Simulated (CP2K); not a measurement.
# NEXAFS of propyne from linear-response TDDFT, part 3 of 3

Wanted: line positions and strengths at the C K edge of propyne.

CP2K 2026.2; core excitations of propyne by linear-response TDDFT with core-valence separation.

So far. Step 4 (GW2X correction, C K edge): Against PBEh(45%) in aug-cc-pVTZ, the leading lines move by +5.19 eV (C1, to 289.59), +4.37 eV (C2, to 286.28) and +4.57 eV (C3, to 286.29). Step 5 (Another basis, C K edge): Against PBEh(45%) in aug-cc-pVTZ, the leading lines move by +0.08 eV (C1, to 284.48), +0.09 eV (C2, to 282.00) and +0.07 eV (C3, to 281.79). The next line of C1 over the strength cut lies 1.49 eV higher, against 1.10.

### 7. Full TDDFT, C K edge

Level of this step: core excitations by linear-response TDDFT with core-valence separation, all-electron GAPW, PBEh(45%) (CP2K).

Changed: the Tamm–Dancoff approximation dropped. The orbitals of the earlier run with this functional and basis are copied in, so most of the SCF is skipped.

The input, run.inp:

```
&GLOBAL
  PROJECT mol
  RUN_TYPE ENERGY
  PRINT_LEVEL LOW
  PREFERRED_DIAG_LIBRARY SCALAPACK
&END GLOBAL
&FORCE_EVAL
  &DFT
    BASIS_SET_FILE_NAME EMSL_BASIS_SETS
    POTENTIAL_FILE_NAME POTENTIAL
    AUTO_BASIS RI_XAS MEDIUM
    CHARGE 0
    &MGRID
      CUTOFF 300
      REL_CUTOFF 50
      NGRIDS 5
    &END MGRID
    &QS
      METHOD GAPW
    &END QS
    &POISSON
      PERIODIC NONE
      PSOLVER WAVELET
    &END POISSON
    &SCF
      SCF_GUESS RESTART
      EPS_SCF 1.0E-07
      MAX_SCF 60
    &END SCF
    &XC
      &XC_FUNCTIONAL
        &HYB_GGA_XC_PBEH
          _BETA 0.45
        &END HYB_GGA_XC_PBEH
      &END XC_FUNCTIONAL
      &HF
        FRACTION 0.45
        &MEMORY
          MAX_MEMORY 3000
        &END MEMORY
      &END HF
    &END XC
    &XAS_TDP
      &DONOR_STATES
        DEFINE_EXCITED BY_INDEX
        ATOM_LIST 1 2 3
        STATE_TYPES 1s 1s 1s
        N_SEARCH 3
        LOCALIZE
      &END DONOR_STATES
      TAMM_DANCOFF F
      N_EXCITED 30
      GRID C 150 200
      &KERNEL
        RI_REGION 3
        &XC_FUNCTIONAL
          &HYB_GGA_XC_PBEH
            _BETA 0.45
          &END HYB_GGA_XC_PBEH
        &END XC_FUNCTIONAL
        &EXACT_EXCHANGE
          FRACTION 0.45
        &END EXACT_EXCHANGE
      &END KERNEL
    &END XAS_TDP
    &LOCALIZE
    &END LOCALIZE
  &END DFT
  &SUBSYS
    &CELL
      ABC 13 13 13
      PERIODIC NONE
    &END CELL
    &TOPOLOGY
      &CENTER_COORDINATES
      &END CENTER_COORDINATES
    &END TOPOLOGY
    &COORD
      C    -0.940727   -0.092194   -0.125131
      C     0.495549    0.048139    0.066676
      C     1.691212    0.165336    0.225264
      H    -1.172957   -0.971212   -0.743584
      H    -1.360954    0.792007   -0.625968
      H    -1.458220   -0.211457    0.837679
      H     2.746097    0.269381    0.365064
    &END COORD
    &KIND C
      BASIS_SET aug-cc-pVTZ
      POTENTIAL ALL
    &END KIND
    &KIND H
      BASIS_SET aug-cc-pVTZ
      POTENTIAL ALL
    &END KIND
  &END SUBSYS
&END FORCE_EVAL
```

Started as:

```bash
$ OMP_NUM_THREADS=2 cp2k.psmp -i run.inp -o run.out
```

Numbers of over 12 decimals in the logs are rounded to 6 here.

Output:

```text
 [... SCF ...]
 Total energy:                                              -116.557764
 [...]
  # Start of calculations for donor state of type 1s for atom   2 of kind C
    The following localized MO(s) have been associated with the donor state(s)
    based on the overlap with the components of a minimal STO basis:
                                             Spin   MO index     overlap(sum)
                                                1          2          1.01034
[...]
Mulliken population analysis retricted to the associated MO(s) yields:
                                                  Spin  MO index     charge
                                                     1         1      1.005
    Calculations done:
    First singlet XAS excitation energy (eV):                284.021481
  !===========================================================================!
  !     End of TDDFPT driven X-rays absorption spectroscopy calculations      !
  !===========================================================================!
 ENERGY| Total FORCE_EVAL ( QS ) energy [hartree]           -116.557764
```

Elapsed: 38 s, on 2 threads of Arm Neoverse V1, shared host; peak memory 2.9 GiB; 69 s of CPU time.

Against PBEh(45%) in aug-cc-pVTZ, the leading lines stay where they were.

### 8. Another input, C K edge

In this try the input is made faulty on purpose, to show what that does.

The input, run.inp:

```
&GLOBAL
  PROJECT mol
  RUN_TYPE ENERGY
  PRINT_LEVEL LOW
  PREFERRED_DIAG_LIBRARY SCALAPACK
&END GLOBAL
&FORCE_EVAL
  &DFT
    BASIS_SET_FILE_NAME EMSL_BASIS_SETS
    POTENTIAL_FILE_NAME POTENTIAL
    AUTO_BASIS RI_XAS MEDIUM
    CHARGE 0
    &MGRID
      CUTOFF 300
      REL_CUTOFF 50
      NGRIDS 5
    &END MGRID
    &QS
      METHOD GAPW
    &END QS
    &POISSON
      PERIODIC NONE
      PSOLVER WAVELET
    &END POISSON
    &SCF
      SCF_GUESS ATOMIC
      EPS_SCF 1.0E-07
      MAX_SCF 60
    &END SCF
    &XC
      &XC_FUNCTIONAL
        &HYB_GGA_XC_PBEH
          _BETA 0.45
        &END HYB_GGA_XC_PBEH
      &END XC_FUNCTIONAL
      &HF
        FRACTION 0.45
        &MEMORY
          MAX_MEMORY 3000
        &END MEMORY
      &END HF
    &END XC
    &XAS_TDP
      &DONOR_STATES
        DEFINE_EXCITED BY_INDEX
        ATOM_LIST 1 2 3
        STATE_TYPES 1s 1s 1s
        N_SEARCH 3
        LOCALIZE
      &END DONOR_STATES
      TAMM_DANCOFF T
      N_EXCITED 30
      GRID C 150 200
      &KERNEL
        RI_REGION 3
        &XC_FUNCTIONAL
          &HYB_GGA_XC_PBEH
            _BETA 0.45
          &END HYB_GGA_XC_PBEH
        &END XC_FUNCTIONAL
        &EXACT_EXCHANGE
          FRACTION 0.45
        &END EXACT_EXCHANGE
      &END KERNEL
    &END XAS_TDP
    &LOCALIZE
    &END LOCALIZE
  &END DFT
  &SUBSYS
    &CELL
      ABC 7 7 7
      PERIODIC NONE
    &END CELL
    &TOPOLOGY
      &CENTER_COORDINATES
      &END CENTER_COORDINATES
    &END TOPOLOGY
    &COORD
      C    -0.940727   -0.092194   -0.125131
      C     0.495549    0.048139    0.066676
      C     1.691212    0.165336    0.225264
      H    -1.172957   -0.971212   -0.743584
      H    -1.360954    0.792007   -0.625968
      H    -1.458220   -0.211457    0.837679
      H     2.746097    0.269381    0.365064
    &END COORD
    &KIND C
      BASIS_SET aug-cc-pVTZ
      POTENTIAL ALL
    &END KIND
    &KIND H
      BASIS_SET aug-cc-pVTZ
      POTENTIAL ALL
    &END KIND
  &END SUBSYS
&END FORCE_EVAL
```

Output:

```text
 [... SCF ...]
 *** WARNING in pw/ps_wavelet_methods.F:234 :: Density non-zero on the ***
 *** edges of the unit cell: wrong results in WAVELET solver           ***
 *** WARNING in pw/ps_wavelet_methods.F:234 :: Density non-zero on the ***
 *** edges of the unit cell: wrong results in WAVELET solver           ***
 *** WARNING in pw/ps_wavelet_methods.F:234 :: Density non-zero on the ***
 *** edges of the unit cell: wrong results in WAVELET solver           ***
 *** WARNING in pw/ps_wavelet_methods.F:234 :: Density non-zero on the ***
[...]
Mulliken population analysis retricted to the associated MO(s) yields:
                                                  Spin  MO index     charge
                                                     1         1      1.004
    Calculations done:
    First singlet XAS excitation energy (eV):                281.536538
  !===========================================================================!
  !     End of TDDFPT driven X-rays absorption spectroscopy calculations      !
  !===========================================================================!
 ENERGY| Total FORCE_EVAL ( QS ) energy [hartree]           -116.558208
[key lines of the parts left out:]
Total energy:                                              -116.558208
```

The job ended after 69 s (2 threads; peak memory 2.4 GiB; 2.2 min of CPU time).

The input has a fault: the box is far too small for the diffuse states. Against PBEh(45%) in aug-cc-pVTZ, the leading line moves by -0.17 eV, to 284.23 eV; the strength of C1's goes from 0.0272 to 0.0054, so the two may not be the same state. For C2 and C3 the rule picks another line of the list in the two runs, so no shift is given. The next line of C1 over the strength cut lies 0.11 eV higher, against 1.10.

```csv
atom,energy (eV),states,"strength, one atom"
C1 (bonded to C and 3 H),282.54,1,0.0024
,284.23,1,0.0054
,284.34,1,0.0133
,284.44,1,0.0077
C2 (bonded to 2 C),280.83,1,0.0087
,281.91,2,0.1072
,284.07,1,0.0028
,286.86,1,0.0032
C3 (bonded to C and H),280.03,1,0.0030
,281.71,2,0.0944
,282.44,1,0.0021
,283.83,1,0.0020
```

### 9. The C K edge level by level

```csv
level,exact exchange (%),C1 (eV),C2 (eV),C3 (eV)
PBEh(45%),45,284.40*,281.91,281.72
PBEh(45%) + GW2X,45,289.59*,286.28,286.29
```

Leading lines; a star marks one with a weaker line over the strength cut below it.

### 10. Results

```json
{
  "C 1s ionisation energy, PBEh(45%) + GW2X": "C1 291.48, C2 290.28 and C3 290.04 eV",
  "C K edge, leading lines, PBEh(45%) + GW2X": "C1 289.59 eV, C2 286.28 eV and C3 286.29 eV"
}
```

What this shows: At PBEh(45%) + GW2X the leading lines run from C2 (bonded to 2 C) to C1 (bonded to C and 3 H) over 3.31 eV. Lines are vertical, at one geometry, with no vibrational structure. GW2X ionisation energies and lines can be off by 1 to 2 eV either way, and a good line position may hide errors that cancel. These values hold no scalar relativity, about 0.1 eV for C 1s. Rydberg lines, and the discretised continuum above threshold, depend on the basis and the box.

[Banner, clock and machine lines of the logs are left out without a mark of their own.]

[Logs are printed without paths, hosts, clocks, repeated set-up lines and the standing remarks that a program may print on its own settings, such as how far it seeks lower states.]

[Hosts, paths, dates, database ids (printed as entryN), source tags and the programs' standing remarks are cut or masked in the printed files.]
